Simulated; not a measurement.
# IrCl3 bilayer (AB) in a perpendicular field, part 3 of 4

Wanted: the out-of-plane response of the IrCl3 bilayer (AB). A positive field points along +c.

Plane-wave DFT, PBEsol-D3(BJ), built-in PAW.

So far. Step 7 (Single point, field 0.25 V/Å): The dipole is 0.352 e·Å, and the gap 1.781 eV.

## (8) Atoms held, field -0.25 V/Å

The input, input.yaml:

```yaml
crystal:
  lattice:
    - [5.9880242765, 0.0, 0.0]
    - [-2.9940121383, 5.1857811419, 0.0]
    - [0.0, 0.0, 25.9546625511]
  atoms:
    - { symbol: Cl, position: [0.6489061415, -0.0006868497, 0.3467585056] }
    - { symbol: Cl, position: [0.0006868497, 0.6495929912, 0.3467585056] }
    - { symbol: Cl, position: [0.3504070088, 0.3510938585, 0.3467585056] }
    - { symbol: Ir, position: [0.3333333333, 0.6666666667, 0.3964369896] }
    - { symbol: Ir, position: [0.6666666667, 0.3333333333, 0.3961327225] }
    - { symbol: Cl, position: [0.3483028682, 0.0010010409, 0.4451986047] }
    - { symbol: Cl, position: [-0.0010010409, 0.3473018272, 0.4451986047] }
    - { symbol: Cl, position: [0.6526981728, 0.6516971318, 0.4451986047] }
    - { symbol: Cl, position: [0.3183637985, 0.3323322924, 0.5548013953] }
    - { symbol: Cl, position: [0.6676677076, 0.9860315061, 0.5548013953] }
    - { symbol: Cl, position: [0.0139684939, 0.6816362015, 0.5548013953] }
    - { symbol: Ir, position: [0.0, 0.0, 0.6038672775] }
    - { symbol: Ir, position: [0.3333333333, 0.6666666667, 0.6035630104] }
    - { symbol: Cl, position: [0.0177605252, 0.3340201831, 0.6532414944] }
    - { symbol: Cl, position: [0.6659798169, 0.6837403421, 0.6532414944] }
    - { symbol: Cl, position: [0.3162596579, 0.9822394748, 0.6532414944] }
kpoints:
  mp_grid: { grid: [12, 12, 1] }
  band_path:
    path: [[0, 0, 0], [0.5, 0, 0], [0.33333333, 0.33333333, 0], [0, 0, 0]]
    npoints: 16
hamiltonian:
  xc: pbesol
  dispersion: d3bj
scf:
  occupations: { method: fermi_dirac, width: 0.05 }
  convergence: { dr2_threshold: 1.0e-10 }
efield:
  axis: 3
  dipole_correction: true
  ramp_position: 0.9507
  ramp_width: 0.0986
  amplitude: -0.25
output:
  dos: { projected: true, e_range: [-6, 5] }
  bader: true
  write_potential: true
  write_density: true
  volumetric_format: npy
  elf: true
```

Started as:

```sh
$ dft run input.yaml --threads 4 --pin off --max-ram 12288MiB --backend cpu --events-out ev --progress --plain --runs-dir out
```

Numbers of over 12 decimals in the logs are rounded to 6 here.

The program printed:

```text
[...]
Crystal: 16 atoms, lattice volume = 805.959 Å³
Basis set: ecut = 420 eV, 15717 PW (Γ)
Bands: 92, of which v1, the nominal top of the filled ones, is band 76 counted from 1 (75 counted from 0)
Symmetry: 3 space group operations
k-points: 26 of 144 (time reversal used)
[...]
1     Cl     -0.2916     0.0043
     2     Cl     -0.2916     0.0043
     3     Ir      0.9044     0.0131
     4     Ir      0.9035     0.0131
     5     Cl     -0.3066     0.0044
     6     Cl     -0.3066     0.0044
     7     Cl     -0.3066     0.0044
[...]
12     Ir      0.9037     0.0131
    13     Cl     -0.3135     0.0044
    14     Cl     -0.3135     0.0044
    15     Cl     -0.3135     0.0044
  estimated error of the sums over rays = 3.9e-4 e
[key lines of the parts left out:]
SCF converged after 15 iterations
Free energy (F): -59936.835531 eV
Fermi energy:    0.406280 eV
Dipole field:    D = -0.078982 V/Å  (p = -0.351787 e·Å, saw-weighted, corrected)
```

Run time: 3.5 min. Hardware: 4 threads of Arm Neoverse V1, shared host; peak memory 3.6 GiB.

The dipole is -0.352 e·Å, and the gap 1.781 eV.

## (9) Response, atoms held

This step: plane-wave DFT, PBEsol-D3(BJ), built-in PAW; response to a field along the normal, atoms held.

The dipoles give the slope, and the difference of two potentials shows where the field is screened.

This step gave:

```
equivalent conductor thickness p/(ε₀AE) : 8.194 Å
distance between the outer atoms        : 7.955 Å
```

Dipole of the cell against applied field:

```csv
applied field (V/Å),dipole of the cell (e·Å)
-0.250,-0.352
-0.030,-0.0422
0.000,1.1e-6
0.030,0.0422
0.150,0.211
0.250,0.352
```

Local field over the applied field, running mean. From the potentials at -0.03 and 0.03 V/Å; running mean over 2.5 Å. Table of local field over applied field by z:

```csv
z (Å),local field over applied field
4.5,1.000
5.0,0.998
5.5,0.995
6.0,0.983
6.5,0.949
7.0,0.868
7.5,0.733
8.0,0.565
8.5,0.392
9.0,0.252
9.5,0.158
10.0,0.110
10.5,0.105
11.0,0.139
11.5,0.203
12.0,0.285
12.5,0.355
13.0,0.380
13.5,0.350
14.0,0.278
14.5,0.196
15.0,0.134
15.5,0.103
16.0,0.113
16.5,0.164
17.0,0.262
17.5,0.407
18.0,0.581
18.5,0.747
19.0,0.878
19.5,0.954
20.0,0.984
20.5,0.995
21.0,0.999
21.5,1.000
```

Electrons, planar mean, per unit field. Induced electron density against z:

| z (Å) | induced electron density (e/Å³ per V/Å) |
| --- | --- |
| 4.5 | 1.9e-6 |
| 5.0 | 6.4e-6 |
| 5.5 | 2.2e-5 |
| 6.0 | 7.2e-5 |
| 6.5 | 2.3e-4 |
| 7.0 | 6.8e-4 |
| 7.5 | 0.00181 |
| 8.0 | 0.00335 |
| 8.5 | 0.00252 |
| 9.0 | 0.00148 |
| 9.5 | -2.3e-4 |
| 10.0 | -3.9e-4 |
| 10.5 | 2.7e-4 |
| 11.0 | 4.7e-4 |
| 11.5 | -0.00117 |
| 12.0 | -0.00189 |
| 12.5 | -0.00213 |
| 13.0 | 1.2e-4 |
| 13.5 | 0.00224 |
| 14.0 | 0.00181 |
| 14.5 | 0.00104 |
| 15.0 | -6.3e-4 |
| 15.5 | -1.8e-4 |
| 16.0 | 5.1e-4 |
| 16.5 | 5.3e-5 |
| 17.0 | -0.00159 |
| 17.5 | -0.00271 |
| 18.0 | -0.00327 |
| 18.5 | -0.00168 |
| 19.0 | -6.2e-4 |
| 19.5 | -2.0e-4 |
| 20.0 | -6.5e-5 |
| 20.5 | -1.9e-5 |
| 21.0 | -5.8e-6 |
| 21.5 | -1.6e-6 |

The smaller of the gaps on the path and on the k-mesh, counted as 0 under 0.03 eV. The gap by applied field:

| applied field (V/Å) | gap (eV) |
| --- | --- |
| -0.250 | 1.78 |
| -0.030 | 1.97 |
| 0.000 | 1.97 |
| 0.030 | 1.97 |
| 0.150 | 1.88 |
| 0.250 | 1.78 |

By hand: between -0.03 and 0.03 V/Å the dipole changes by 0.08436 e·Å, a slope of 1.406 e·Å²/V. A perfect conductor of thickness t has p = ε₀AEt, so t = 180.95 × 1.406 / 31.053 = 8.19 Å (e/ε₀ = 180.95 V·Å, A in Å²).

The induced dipole is that of a conductor 8.19 Å thick.

## (10) Field on, atoms free, field 0.1 V/Å

This step: plane-wave DFT, PBEsol-D3(BJ), built-in PAW.

Now the atoms may follow the field. A weak field makes forces of meV/Å to tens of meV/Å, so the force tolerance is set well below the usual one.

input.yaml: that of step 8 with these lines changed.

```diff
@@ -23,6 +23,3 @@
 kpoints:
-  mp_grid: { grid: [12, 12, 1] }
-  band_path:
-    path: [[0, 0, 0], [0.5, 0, 0], [0.33333333, 0.33333333, 0], [0, 0, 0]]
-    npoints: 16
+  mp_grid: { grid: [6, 6, 1] }
 hamiltonian:
@@ -38,6 +35,7 @@
   ramp_width: 0.0986
-  amplitude: -0.25
+  amplitude: 0.1
+relax:
+  f_tol: 0.001
+  max_steps: 60
 output:
-  dos: { projected: true, e_range: [-6, 5] }
-  bader: true
   write_potential: true
@@ -45,2 +43 @@
   volumetric_format: npy
-  elf: true
```

The program printed:

```text
[...]
Crystal: 16 atoms, lattice volume = 805.959 Å³
Basis set: ecut = 420 eV, 15717 PW (Γ), exchange–correlation on 90×90×360 points (8 copies of the dense FFT grid, shifted against one another)
Bands: 92, of which v1, the nominal top of the filled ones, is band 76 counted from 1 (75 counted from 0)
Symmetry: 3 space group operations
k-points: 8 of 36 (time reversal used)
[...]
SCF iter  13: F=-59936.798526 eV  HF=-59936.798526 eV  |F-HF|=2.91e-10  |Δ(HF+E_count)|=   1.46e-9  Δρ=9.88e-8  dr2=4.56e-11  ethr=1.00e-12  p=0.141 e·Å  D=3.16e-2 V/Å  ΔV_dip=-0.82 eV  dr2_dipole=3.19e-15  V_vac-E_F(+/−)=5.72/4.26 eV  ⟨swp⟩=6.1  Hψ=4316  notcnv=0
SCF 1 converged in 13 iterations: F = -59936.798526 eV  dr2 = 4.56e-11
[...]
relax step   1: F+E_penalty+E_count = -59936.79852642 eV  Δ(F+E_penalty+E_count) = +0.000e0 eV  max|allowed force component| = 1.723e-2 eV/Å  Δτ_max = 0.0000 Å  (13 SCF iters, accepted)
[...]
SCF iter   9: F=-59936.798591 eV  HF=-59936.798591 eV  |F-HF|=2.55e-10  |Δ(HF+E_count)|=  2.69e-10  Δρ=7.17e-8  dr2=7.04e-11  ethr=1.00e-12  p=0.142 e·Å  D=3.18e-2 V/Å  ΔV_dip=-0.83 eV  dr2_dipole=1.18e-12  V_vac-E_F(+/−)=5.72/4.26 eV  ⟨swp⟩=7.0  Hψ=3906  notcnv=0
SCF 2 converged in 9 iterations: F = -59936.798591 eV  dr2 = 7.04e-11
relax step   2: F+E_penalty+E_count = -59936.79859131 eV  Δ(F+E_penalty+E_count) = -6.489e-5 eV  max|allowed force component| = 8.833e-3 eV/Å  Δτ_max = 0.0033 Å  (9 SCF iters, accepted)
SCF iter   1: F=—  HF=-59936.798419 eV  |F-HF|=—  |Δ(HF+E_count)|=         —  Δρ=3.54e-4  dr2=1.76e-4  ethr=1.20e-6  p=0.142 e·Å  D=3.18e-2 V/Å  ΔV_dip=-0.83 eV  dr2_dipole=3.67e-6  V_vac-E_F(+/−)=5.72/4.26 eV  ⟨swp⟩=2.0  Hψ=1469  notcnv=0  defer=38
[...]
SCF iter   9: F=-59936.798607 eV  HF=-59936.798607 eV  |F-HF|=1.60e-10  |Δ(HF+E_count)|=  5.82e-11  Δρ=4.81e-8  dr2=2.80e-11  ethr=1.00e-12  p=0.142 e·Å  D=3.20e-2 V/Å  ΔV_dip=-0.83 eV  dr2_dipole=8.52e-14  V_vac-E_F(+/−)=5.72/4.27 eV  ⟨swp⟩=6.0  Hψ=3456  notcnv=0
SCF 3 converged in 9 iterations: F = -59936.798607 eV  dr2 = 2.80e-11
relax step   3: F+E_penalty+E_count = -59936.79860705 eV  Δ(F+E_penalty+E_count) = -1.574e-5 eV  max|allowed force component| = 2.355e-3 eV/Å  Δτ_max = 0.0028 Å  (9 SCF iters, accepted)
SCF iter   1: F=—  HF=-59936.798398 eV  |F-HF|=—  |Δ(HF+E_count)|=         —  Δρ=1.13e-4  dr2=1.76e-5  ethr=1.23e-7  p=0.142 e·Å  D=3.20e-2 V/Å  ΔV_dip=-0.83 eV  dr2_dipole=1.32e-7  V_vac-E_F(+/−)=5.72/4.27 eV  ⟨swp⟩=2.0  Hψ=1392  notcnv=0  defer=38
[...]
SCF iter   7: F=-59936.798612 eV  HF=-59936.798612 eV  |F-HF|=1.31e-10  |Δ(HF+E_count)|=  2.55e-10  Δρ=6.29e-8  dr2=3.93e-11  ethr=1.00e-12  p=0.142 e·Å  D=3.19e-2 V/Å  ΔV_dip=-0.83 eV  dr2_dipole=6.26e-13  V_vac-E_F(+/−)=5.72/4.27 eV  ⟨swp⟩=5.9  Hψ=4126  notcnv=0
SCF 4 converged in 7 iterations: F = -59936.798612 eV  dr2 = 3.93e-11
relax step   4: F+E_penalty+E_count = -59936.79861183 eV  Δ(F+E_penalty+E_count) = -4.776e-6 eV  max|allowed force component| = 4.300e-4 eV/Å  Δτ_max = 0.0010 Å  (7 SCF iters, accepted)
[...]
the band table was solved once a step of the walk had ended and its energy, with any forces and stress, was formed, with the checks that follow a solve (3975 applications of the Hamiltonian). They found nothing against the state; the energy, forces and stress were not computed again (output.eigenvalues in the input reference)
SCF converged after 7 iterations
Free energy (F): -59936.798612 eV
[...]
Internal energy: -59936.798612 eV  (E = F + TS)
E sigma→0 (E₀):  -59936.798612 eV
Entropy (-TS):   -0.000000 eV (-0.000 meV/atom)
Fermi energy:    0.405050 eV
Dipole field:    D = 0.031943 V/Å  (p = 0.142277 e·Å, saw-weighted, corrected)
Work function:   not extracted (applied field tilts the vacuum); planar V_es + V_field profile in the machine report
[...]
--- Forces (eV/Å), atoms counted from 1 ---
  atom   1  Cl     0.00000693     0.00000973    -0.00004529
  atom   2  Cl    -0.00001189     0.00000114    -0.00004529
  atom   3  Cl     0.00000496    -0.00001087    -0.00004529
  atom   4  Ir    -0.00000000    -0.00000000     0.00043055
  atom   5  Ir    -0.00000000     0.00000000     0.00023325
  atom   6  Cl    -0.00009002     0.00002990    -0.00013112
  atom   7  Cl     0.00001912    -0.00009291    -0.00013112
  atom   8  Cl     0.00007090     0.00006301    -0.00013112
  atom   9  Cl    -0.00023487    -0.00006278     0.00013456
  atom  10  Cl     0.00017180    -0.00017201     0.00013456
  atom  11  Cl     0.00006306     0.00023479     0.00013456
  atom  12  Ir     0.00000000     0.00000000    -0.00009096
  atom  13  Ir     0.00000000    -0.00000000    -0.00005807
  atom  14  Cl     0.00020067     0.00007444    -0.00012683
  atom  15  Cl    -0.00016480     0.00013657    -0.00012683
  atom  16  Cl    -0.00003587    -0.00021101    -0.00012683
  max |Σ_I F_I| component: 8.77e-6 eV/Å
--- Band table (eV; the first three rows and the last of 8) ---
  k-point 0: bands = [... 72 lower, -0.8334, -0.8334, -0.7033, -0.7033, 1.4900, 1.4900, 1.6727, 1.6727, ... 12 higher]
  k-point 1: bands = [... 72 lower, -0.8519, -0.8230, -0.7361, -0.6854, 1.4634, 1.5011, 1.6235, 1.6601, ... 12 higher]
  k-point 2: bands = [... 72 lower, -0.8172, -0.7853, -0.6331, -0.6029, 1.4090, 1.4712, 1.5819, 1.6235, ... 12 higher]
  k-point 7: bands = [... 72 lower, -0.7893, -0.7539, -0.6487, -0.6304, 1.4436, 1.4694, 1.5733, 1.7382, ... 12 higher]
--- Relaxed structure (4 steps of the walk, 4 accepted, 0 SCFs on fresh bases) ---
  F+E_penalty+E_count = -59936.79861183 eV   max|allowed force component| = 4.300e-4 eV/Å
  atoms:
    - { symbol: Cl, position: [0.649277, -0.000668108, 0.346712] }
    - { symbol: Cl, position: [0.000668108, 0.649945, 0.346712] }
    - { symbol: Cl, position: [0.350055, 0.350723, 0.346712] }
    - { symbol: Ir, position: [0.333333, 0.666667, 0.396381] }
    - { symbol: Ir, position: [0.666667, 0.333333, 0.396091] }
    - { symbol: Cl, position: [0.348590, 0.000949665, 0.445158] }
    - { symbol: Cl, position: [-0.000949665, 0.347641, 0.445158] }
    - { symbol: Cl, position: [0.652359, 0.651410, 0.445158] }
    - { symbol: Cl, position: [0.318664, 0.332315, 0.554841] }
    - { symbol: Cl, position: [0.667685, 0.986349, 0.554841] }
    - { symbol: Cl, position: [0.013651, 0.681336, 0.554841] }
    - { symbol: Ir, position: [-7.91247532276642e-18, -1.151263633126512e-18, 0.603913] }
    - { symbol: Ir, position: [0.333333, 0.666667, 0.603609] }
    - { symbol: Cl, position: [0.018169, 0.334016, 0.653291] }
    - { symbol: Cl, position: [0.665984, 0.684153, 0.653291] }
    - { symbol: Cl, position: [0.315847, 0.981831, 0.653291] }
```

It took 74 s on 4 threads; peak memory 1.8 GiB.

No atom moved by 0.005 Å in the relaxation.

Numbers from this step:

```
gap on the k-mesh       : 1.938 eV
dipole along the normal : 0.1423 e·Å
```

The relaxation took 4 steps and lowered the energy by 8.5e-5 eV; the largest force on the free atoms ends at 4.3e-4 eV/Å.

The dipole is 0.142 e·Å, and the gap on the mesh 1.938 eV.

## (11) Relaxing in the field, field -0.1 V/Å

The opposite sign, again from the field-free geometry; the difference of the two cancels what relaxes without a field.

input.yaml: that of step 10 with these lines changed.

```diff
@@ -35,3 +35,3 @@
   ramp_width: 0.0986
-  amplitude: 0.1
+  amplitude: -0.1
 relax:
```

The program printed:

```text
[...]
Crystal: 16 atoms, lattice volume = 805.959 Å³
Basis set: ecut = 420 eV, 15717 PW (Γ), exchange–correlation on 90×90×360 points (8 copies of the dense FFT grid, shifted against one another)
Bands: 92, of which v1, the nominal top of the filled ones, is band 76 counted from 1 (75 counted from 0)
Symmetry: 3 space group operations
k-points: 8 of 36 (time reversal used)
[...]
- { symbol: Cl, position: [0.667616, 0.985693, 0.554842] }
    - { symbol: Cl, position: [0.014307, 0.681924, 0.554842] }
    - { symbol: Ir, position: [-7.91256216039787e-18, -1.1591076739982403e-18, 0.603909] }
    - { symbol: Ir, position: [0.333333, 0.666667, 0.603619] }
    - { symbol: Cl, position: [0.017389, 0.334001, 0.653288] }
    - { symbol: Cl, position: [0.665999, 0.683388, 0.653288] }
    - { symbol: Cl, position: [0.316612, 0.982611, 0.653288] }
[key lines of the parts left out:]
SCF converged after 7 iterations
Free energy (F): -59936.798612 eV
Fermi energy:    0.405050 eV
Dipole field:    D = -0.031943 V/Å  (p = -0.142277 e·Å, saw-weighted, corrected)
```

Elapsed: 75 s, on 4 threads; peak memory 1.8 GiB.

Hardly anything moved in the relaxation; the energy changed by under 0.2 meV an atom.

This step gave:

* dipole along the normal: -0.1423 e·Å

The relaxation took 4 steps and lowered the energy by 8.5e-5 eV; the largest force on the free atoms ends at 4.3e-4 eV/Å.

The dipole is -0.142 e·Å, and the gap on the mesh 1.938 eV.

## (12) Response, atoms relaxed

This step: plane-wave DFT, PBEsol-D3(BJ), built-in PAW; response to a field along the normal, atoms relaxed.

The same analysis on the two relaxed runs holds the ionic part too; their mesh is coarser, so small differences from the held value can come from that.

Numbers from this step:

- equivalent conductor thickness p/(ε₀AE): 8.291 Å
- distance between the outer atoms: 7.957 Å

The dipole of the cell by applied field:

```
applied field (V/Å)  dipole of the cell (e·Å)
            -0.1000                    -0.142
             0.1000                     0.142
```

Local field over the applied field, running mean. From the potentials at -0.1 and 0.1 V/Å; running mean over 2.5 Å. Table of local field over applied field by z:

| z (Å) | local field over applied field |
| --- | --- |
| 4.5 | 1.000 |
| 5.0 | 0.998 |
| 5.5 | 0.995 |
| 6.0 | 0.983 |
| 6.5 | 0.949 |
| 7.0 | 0.868 |
| 7.5 | 0.729 |
| 8.0 | 0.554 |
| 8.5 | 0.378 |
| 9.0 | 0.239 |
| 9.5 | 0.146 |
| 10.0 | 0.100 |
| 10.5 | 0.0988 |
| 11.0 | 0.135 |
| 11.5 | 0.195 |
| 12.0 | 0.277 |
| 12.5 | 0.349 |
| 13.0 | 0.375 |
| 13.5 | 0.343 |
| 14.0 | 0.270 |
| 14.5 | 0.189 |
| 15.0 | 0.130 |
| 15.5 | 0.0972 |
| 16.0 | 0.102 |
| 16.5 | 0.153 |
| 17.0 | 0.250 |
| 17.5 | 0.393 |
| 18.0 | 0.570 |
| 18.5 | 0.744 |
| 19.0 | 0.878 |
| 19.5 | 0.954 |
| 20.0 | 0.984 |
| 20.5 | 0.995 |
| 21.0 | 0.999 |
| 21.5 | 1.000 |

Electrons, planar mean, per unit field. Induced electron density against z:

| z (Å) | induced electron density (e/Å³ per V/Å) |
| --- | --- |
| 4.5 | 1.9e-6 |
| 5.0 | 6.5e-6 |
| 5.5 | 2.2e-5 |
| 6.0 | 7.2e-5 |
| 6.5 | 2.3e-4 |
| 7.0 | 6.9e-4 |
| 7.5 | 0.00182 |
| 8.0 | 0.00331 |
| 8.5 | 0.00241 |
| 9.0 | 0.00141 |
| 9.5 | 2.4e-4 |
| 10.0 | 2.4e-4 |
| 10.5 | -7.9e-5 |
| 11.0 | 2.6e-4 |
| 11.5 | -0.00118 |
| 12.0 | -0.00211 |
| 12.5 | -0.00227 |
| 13.0 | 1.2e-4 |
| 13.5 | 0.00240 |
| 14.0 | 0.00201 |
| 14.5 | 0.00105 |
| 15.0 | -3.8e-4 |
| 15.5 | 8.9e-5 |
| 16.0 | -1.7e-4 |
| 16.5 | -3.4e-4 |
| 17.0 | -0.00153 |
| 17.5 | -0.00259 |
| 18.0 | -0.00323 |
| 18.5 | -0.00169 |
| 19.0 | -6.2e-4 |
| 19.5 | -2.0e-4 |
| 20.0 | -6.5e-5 |
| 20.5 | -1.9e-5 |
| 21.0 | -5.8e-6 |
| 21.5 | -1.7e-6 |

The induced dipole is that of a conductor 8.29 Å thick.

(Part 3 of 4 ends here.)

[Logs are printed without paths, hosts, clocks, repeated set-up lines and the standing remarks that a program may print on its own settings, such as how far it seeks lower states.]

[Hosts, paths, dates, database ids (printed as entryN), source tags and the programs' standing remarks are cut or masked in the printed files.]

[Maps of the electrostatic potential energy from the program leave out the sawtooth potential of an applied field or a dipole correction, so their vacuum need not be flat; planar profiles and work functions include it.]
